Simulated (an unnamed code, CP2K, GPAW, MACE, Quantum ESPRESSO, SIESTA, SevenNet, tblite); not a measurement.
# Coherent Mg-rich inclusion in Li2O (96 atoms) in CP2K

Wanted: CP2K inputs and outputs for coherent Mg-rich inclusion in Li2O (96 atoms), checked against a plane-wave reference.

Method: the method is named at each step, in CP2K 2026.2.

## 1. The structure

The cell holds 96 atoms: 32 O, 56 Li and 8 Mg. Cell: a = 9.220 Å, b = 9.220 Å, c = 9.220 Å, α = 90.0°, β = 90.0°, γ = 90.0°. It derives from Li2O (fluorite-type), repeated 2×2×2. Antifluorite-type Li2O (a = 4.61 Å), 2 x 2 x 2 conventional cells, Li replaced by Mg within 3.22 Å of the centre; not relaxed, displaced by a Gaussian of 0.02 Å. Then every atom was moved at random, 0.03 Å r.m.s. a Cartesian component. Nearest the centre at fractional (0.515, 0.517, 0.522): O85 at 0.33 Å, Mg86 at 1.65 Å, Mg42 at 1.87 Å, Mg69 at 1.88 Å, Mg84 at 1.97 Å, Mg23 at 2.08 Å, Mg53 at 2.15 Å, Mg32 at 2.16 Å.

The yardstick, on the same geometry:

```
method                                           : Kohn-Sham DFT, PBE, PAW, plane waves (unnamed code); cutoff 420 eV, Γ point, fermi-dirac smearing of 0.05 eV; PAW set soft_2
r.m.s. force component                           : 0.7373 eV/Å
longest force                                    : 3.914 eV/Å
pressure                                         : 12.73 GPa
spacing of highest filled and lowest empty level : 0.3229 eV
SCF cycles                                       : 9
time                                             : 11 s on 4 threads of Arm Neoverse V1, shared host
CPU time                                         : 40 s
```

## 2. PBE, DZVP-UZH, 1200/60 Ry, diagonalisation

Method: Kohn-Sham DFT, PBE, GTH-PBE pseudopotentials, Gaussian and plane waves, DZVP-MOLOPT (UZH set), diagonalisation.

File input.inp:

```
&GLOBAL
  PROJECT cell
  RUN_TYPE ENERGY_FORCE
  PRINT_LEVEL LOW
&END GLOBAL
&FORCE_EVAL
  METHOD QS
  STRESS_TENSOR ANALYTICAL
  &DFT
    BASIS_SET_FILE_NAME BASIS_MOLOPT_UZH
    POTENTIAL_FILE_NAME POTENTIAL_UZH
    &MGRID
      CUTOFF 1200
      REL_CUTOFF 60
      NGRIDS 5
    &END MGRID
    &QS
      EPS_DEFAULT 1.0E-12
    &END QS
    &SCF
      SCF_GUESS ATOMIC
      EPS_SCF 5.0E-06
      MAX_SCF 200
      ADDED_MOS 46
      &DIAGONALIZATION
        ALGORITHM STANDARD
      &END DIAGONALIZATION
      &SMEAR ON
        METHOD FERMI_DIRAC
        ELECTRONIC_TEMPERATURE [K] 580
      &END SMEAR
      &MIXING
        METHOD BROYDEN_MIXING
        ALPHA 0.15
        NBROYDEN 12
      &END MIXING
      &PRINT
        &RESTART OFF
        &END RESTART
      &END PRINT
    &END SCF
    &XC
      &XC_FUNCTIONAL PBE
      &END XC_FUNCTIONAL
    &END XC
    &PRINT
      &MULLIKEN ON
      &END MULLIKEN
      &HIRSHFELD ON
        SHAPE_FUNCTION DENSITY
      &END HIRSHFELD
      &MO ON
        EIGENVALUES T
        OCCUPATION_NUMBERS T
        MO_INDEX_RANGE 209 232
        &EACH
          QS_SCF 0
        &END EACH
        ADD_LAST NUMERIC
      &END MO
    &END PRINT
  &END DFT
  &SUBSYS
    &CELL
      A 9.22000 0.00000 0.00000
      B 0.00000 9.22000 0.00000
      C 0.00000 0.00000 9.22000
    &END CELL
    &COORD
      O 9.21834 0.04195 0.01116
      Li 1.09773 1.18385 1.13738
      Mg 3.50849 3.43427 3.48055
      O 0.02831 2.30039 2.32630
      Li 1.14872 3.57220 3.48691
      Li 3.41527 1.14254 1.13139
      O 2.27015 0.01512 2.29099
      Li 3.49632 1.18394 3.44588
      Li 1.19076 3.50369 1.17223
      O 2.27172 2.30030 0.05477
      Li 3.43703 3.47207 1.07422
      Li 1.22506 1.17684 3.41647
      O 0.00028 9.12273 4.67657
      Li 1.16670 1.15351 5.77651
      Li 3.43297 3.47880 7.98092
      O 9.21410 2.25991 6.94377
      Li 1.15471 3.40209 8.07985
      Li 3.43233 1.13646 5.74314
      O 2.29080 9.17777 6.93648
      Li 3.48746 1.09976 8.04113
      Li 1.17546 3.52222 5.76047
      O 2.38687 2.28527 4.55182
      Mg 3.42302 3.49576 5.80113
      Li 1.16661 1.23456 8.08253
      O 0.00129 4.57496 0.02489
      Li 1.08741 5.80795 1.17933
      Li 3.42163 8.10871 3.50332
      O 9.16643 6.90855 2.26148
      Li 1.10788 8.12402 3.44985
      Li 3.38171 5.74277 1.12761
      O 2.34640 4.53117 2.35184
      Mg 3.46902 5.81487 3.42256
      Li 1.15895 8.04307 1.08289
      O 2.34584 6.92284 9.21862
      Li 3.44146 8.04795 1.23262
      Li 1.16559 5.73244 3.43666
      O 9.18708 4.67076 4.61913
      Li 1.14559 5.77172 5.75761
      Li 3.45040 8.07405 8.03154
      O 0.05716 6.87425 6.92330
      Li 1.13563 8.03080 8.06390
      Mg 3.44680 5.73945 5.74738
      O 2.26683 4.58686 6.92689
      Li 3.41702 5.75844 8.09092
      Li 1.15379 8.02324 5.76379
      O 2.29836 6.97484 4.59313
      Li 3.53191 8.07617 5.72230
      Li 1.12032 5.81072 8.08714
      O 4.54408 0.00074 9.16486
      Li 5.78066 1.09653 1.17786
      Li 8.03228 3.50295 3.44570
      O 4.68367 2.28269 2.28029
      Mg 5.74249 3.44164 3.43795
      Li 8.03366 1.13535 1.12281
      O 6.89462 0.01789 2.28103
      Li 8.09488 1.15508 3.42274
[... 36 atom lines left out ...]
      Li 5.72627 7.96599 5.79265
      O 6.96967 6.93040 4.65416
      Li 8.05118 8.10945 5.71741
      Li 5.72728 5.77910 8.10493
    &END COORD
    &KIND O
      BASIS_SET DZVP-MOLOPT-PBE-GTH-q6
      POTENTIAL GTH-PBE-q6
    &END KIND
    &KIND Li
      BASIS_SET DZVP-MOLOPT-PBE-GTH-q3
      POTENTIAL GTH-PBE-q3
    &END KIND
    &KIND Mg
      BASIS_SET DZVP-MOLOPT-PBE-GTH-q10
      POTENTIAL GTH-PBE-q10
    &END KIND
  &END SUBSYS
  &PRINT
    &FORCES ON
    &END FORCES
    &STRESS_TENSOR ON
    &END STRESS_TENSOR
  &END PRINT
&END FORCE_EVAL
```

The run is started by

```console
OMP_NUM_THREADS=1 mpirun -np 4 cp2k.psmp -i input.inp > output.txt
```

Numbers of over 12 decimals in the logs are rounded to 6 here.

The program printed:

```text
CP2K| version string:                                       CP2K version 2026.2
 CP2K| Input file name                                                 input.inp
 GLOBAL| Basis set file name                                    BASIS_MOLOPT_UZH
 GLOBAL| Potential file name                                       POTENTIAL_UZH
 GLOBAL| Run type                                                   ENERGY_FORCE
 GLOBAL| Total number of message passing processes                             4
 GLOBAL| Number of threads for this process                                    1
 TOTAL NUMBERS AND MAXIMUM NUMBERS
  Total number of            - Atomic kinds:                                   3
                             - Atoms:                                         96
                             - Shell sets:                                    96
                             - Shells:                                       424
                             - Primitive Cartesian functions:                496
                             - Cartesian basis functions:                    856
                             - Spherical basis functions:                    824
  Maximum angular momentum of- Orbital basis functions:                        2
                             - Local part of the GTH pseudopotential:          6
                             - Non-local part of the GTH pseudopotential:      1
 SCF PARAMETERS         Density guess:                                    ATOMIC
                        max_scf:                                             200
                        eps_scf:                                        5.00E-06
                        added MOs                                        46    0
                        Mixing method:                            BROYDEN_MIXING
                                                charge density mixing in g-space
                        Smear method:                                FERMI_DIRAC
                        Electronic temperature [K]:                        580.0
                        Electronic temperature [a.u.]:                  1.84E-03
                        Accuracy threshold:                             1.00E-10
 Extrapolation method: initial_guess
 Number of electrons:                                                        440
 Number of occupied orbitals:                                                220
 Number of molecular orbitals:                                               266
 Number of orbital functions:                                                824
 Number of independent orbital functions:                                    824
 SCF WAVEFUNCTION OPTIMIZATION
  Step     Update method      Convergence         Total energy    Change
     1 NoMix/Diag. 0.15E+00     1.00848593     -1456.0481877060 -1.46E+03
     2 Broy./Diag. 0.15E+00     0.10396051     -1379.1952108568  7.69E+01
     3 Broy./Diag. 0.15E+00     0.16580915     -1415.0267595577 -3.58E+01
     4 Broy./Diag. 0.15E+00     0.04687604     -1444.7098004163 -2.97E+01
[...]
18 Broy./Diag. 0.15E+00     0.00002129     -1440.9850035877 -2.50E-04
    19 Broy./Diag. 0.15E+00     0.00000420     -1440.9850848277 -8.12E-05
  *** SCF run converged in    19 steps ***
  Electronic density on regular grids:       -440.0000000007       -0.0000000007
  Core density on regular grids:              439.9999999996       -0.0000000004
  Total charge density on r-space grids:       -0.0000000011
  Total charge density g-space grids:          -0.0000000011
  Overlap energy of the core charge distribution:               1.401e-11
  Self energy of the core charge distribution:              -2856.203264
  Core Hamiltonian energy:                                    754.865548
  Hartree energy:                                             950.664273
  Exchange-correlation energy:                               -290.308314
  Electronic entropic energy:                                  -0.00332723
  Fermi energy:                                                 0.268241
  Total energy:                                             -1440.985085
  Total energy (extrapolated to T->0):                      -1440.983421
 MO| EIGENVALUES AND OCCUPATION NUMBERS
 MO|
 MO|  Index      Eigenvalue [a.u.]        Eigenvalue [eV]             Occupation
 MO|    209               0.090867               2.472630               2.000000
 MO|    210               0.092168               2.508013               2.000000
 MO|    211               0.093590               2.546719               2.000000
[...]
MO|    231               0.352254               9.585317               0.000000
 MO|    232               0.356788               9.708690               0.000000
 MO| Sum:                                                             440.000000
 MO| E(Fermi):            0.268241 a.u.          7.299221 eV
 !-----------------------------------------------------------------------------!
                     Mulliken Population Analysis
 #  Atom  Element  Kind  Atomic population                           Net charge
       1     O        1          7.182764                             -1.182764
       2     Li       2          2.423362                              0.576638
       3     Mg       3          9.453411                              0.546589
[...]
95     Li       2          2.433369                              0.566631
      96     Li       2          2.416749                              0.583251
 # Total charge                            440.000000                  0.000000
 !-----------------------------------------------------------------------------!
 !-----------------------------------------------------------------------------!
                           Hirshfeld Charges
  #Atom  Element  Kind  Ref Charge     Population                    Net charge
      1       O      1       6.000          6.383                        -0.383
      2       Li     2       3.000          2.830                         0.170
      3       Mg     3      10.000          9.649                         0.351
[...]
95       Li     2       3.000          2.833                         0.167
     96       Li     2       3.000          2.844                         0.156
  Total Charge                                                           -0.000
 !-----------------------------------------------------------------------------!
 ENERGY| Total FORCE_EVAL ( QS ) energy [hartree]          -1440.985033
 FORCES| Atomic forces [hartree/bohr]
 FORCES|   Atom     x               y               z               |f|
 FORCES|      1 -3.89739859E-03 -6.83916760E-03 -3.80519032E-03   8.74319178E-03
 FORCES|      2  2.73924599E-03 -2.20271159E-03  2.31238778E-03   4.20743914E-03
 FORCES|      3 -5.91229459E-02 -3.30667622E-02 -5.00861061E-02   8.42469674E-02
[...]
FORCES|     95  3.99353584E-03 -3.11458612E-03  7.74664032E-03   9.25523697E-03
 FORCES|     96  1.40146753E-03 -1.89482561E-03  1.23290398E-02   1.25522786E-02
 FORCES| Sum    -2.88294687E-02  1.02779936E-02 -8.38440577E-03
 FORCES| Total atomic force                                       3.17344241E-02
 STRESS| Analytical stress tensor [bar]
 STRESS|                        x                   y                   z
 STRESS|      x        1.62316046706E+05  -3.34058155991E+02  -1.93354054794E+03
 STRESS|      y       -3.34058155991E+02   1.58294582832E+05   7.75126392468E+02
 STRESS|      z       -1.93354054794E+03   7.75126392468E+02   1.57235285102E+05
 STRESS| 1/3 Trace                                             1.59281971546E+05
```

Banners, paths, timers and routine set-up lines are dropped from the logs unmarked, and long logs keep their key lines alone; longer cuts are marked.

Numbers from this run, and their distance from the reference:

| Property | Result |
| --- | --- |
| r.m.s. force component | 0.816 eV/Å |
| r.m.s. difference of force components | 146.1 meV/Å |
| longest difference of force vectors | 997.3 meV/Å |
| force difference over r.m.s. force | 19.82 % |
| slope of forces against the reference's | 1.093 |
| correlation of force components | 0.9874 |
| pressure | 15.93 GPa |
| pressure difference | 3.202 GPa |

Length of the force difference by element (eV/Å):

| element | atoms | mean | most |
| --- | --- | --- | --- |
| Li | 56 | 0.100 | 0.21 |
| Mg | 8 | 0.62 | 1.00 |
| O | 32 | 0.17 | 0.55 |

Local excerpt of 11 atoms (numbers count through the whole input) about Mg32, one of the 8 Mg atoms; x, y, z are measured from there.

| atom | x | y | z | distance (Å) | bonds | Hirshfeld charge (e) | Fx | Fy | Fz (eV/Å) |
| --- | --- | --- | --- | --- | --- | --- | --- | --- | --- |
| Mg32 | 0.00 | 0.00 | 0.00 | 0.00 | 4 | 0.34 | -3.20 | 1.41 | -1.94 |
| O76 | 1.16 | 1.08 | -1.14 | 1.96 | 8 | -0.34 | -0.11 | 0.85 | -0.94 |
| O31 | -1.12 | -1.28 | -1.07 | 2.01 | 8 | -0.35 | -0.73 | 0.71 | -1.29 |
| O85 | 1.14 | -1.21 | 1.13 | 2.01 | 8 | -0.25 | 0.46 | -0.53 | -0.39 |
| O46 | -1.17 | 1.16 | 1.17 | 2.02 | 8 | -0.34 | -0.59 | 0.17 | 0.15 |
| Mg84 | 2.27 | -0.06 | 0.00 | 2.27 | 4 | 0.34 | 2.73 | 2.75 | -1.93 |
| Li27 | -0.05 | 2.29 | 0.08 | 2.30 | 4 | 0.15 | -0.05 | 0.94 | -0.05 |
| Li30 | -0.09 | -0.07 | -2.29 | 2.30 | 4 | 0.15 | 0.48 | 0.00 | -0.94 |
| Li36 | -2.30 | -0.08 | 0.01 | 2.30 | 4 | 0.15 | -1.05 | 0.47 | 0.32 |
| Mg42 | -0.02 | -0.08 | 2.32 | 2.33 | 4 | 0.33 | -2.61 | 2.45 | 2.14 |
| Mg3 | 0.04 | -2.38 | 0.06 | 2.38 | 4 | 0.35 | -3.04 | -1.70 | -2.58 |

Forces lie 20 % from the reference's.

The difference per atom is largest on Mg (0.62 eV/Å on average, against 0.17 on O). The forces add up to 1.6 eV/Å instead of zero, usually a sign of too coarse a grid.

(Part 1 of 2 ends here.)

[Also dropped from logs without a mark: logging warnings of Python, and SIESTA's first energy breakdown and zero terms.]

[Logs are printed without paths, hosts, clocks, repeated set-up lines and the standing remarks that a program may print on its own settings, such as how far it seeks lower states.]

[Hosts, paths, dates, database ids (printed as entryN), source tags and the programs' standing remarks are cut or masked in the printed files.]

[This study's Quantum ESPRESSO runs used version 7.5.]
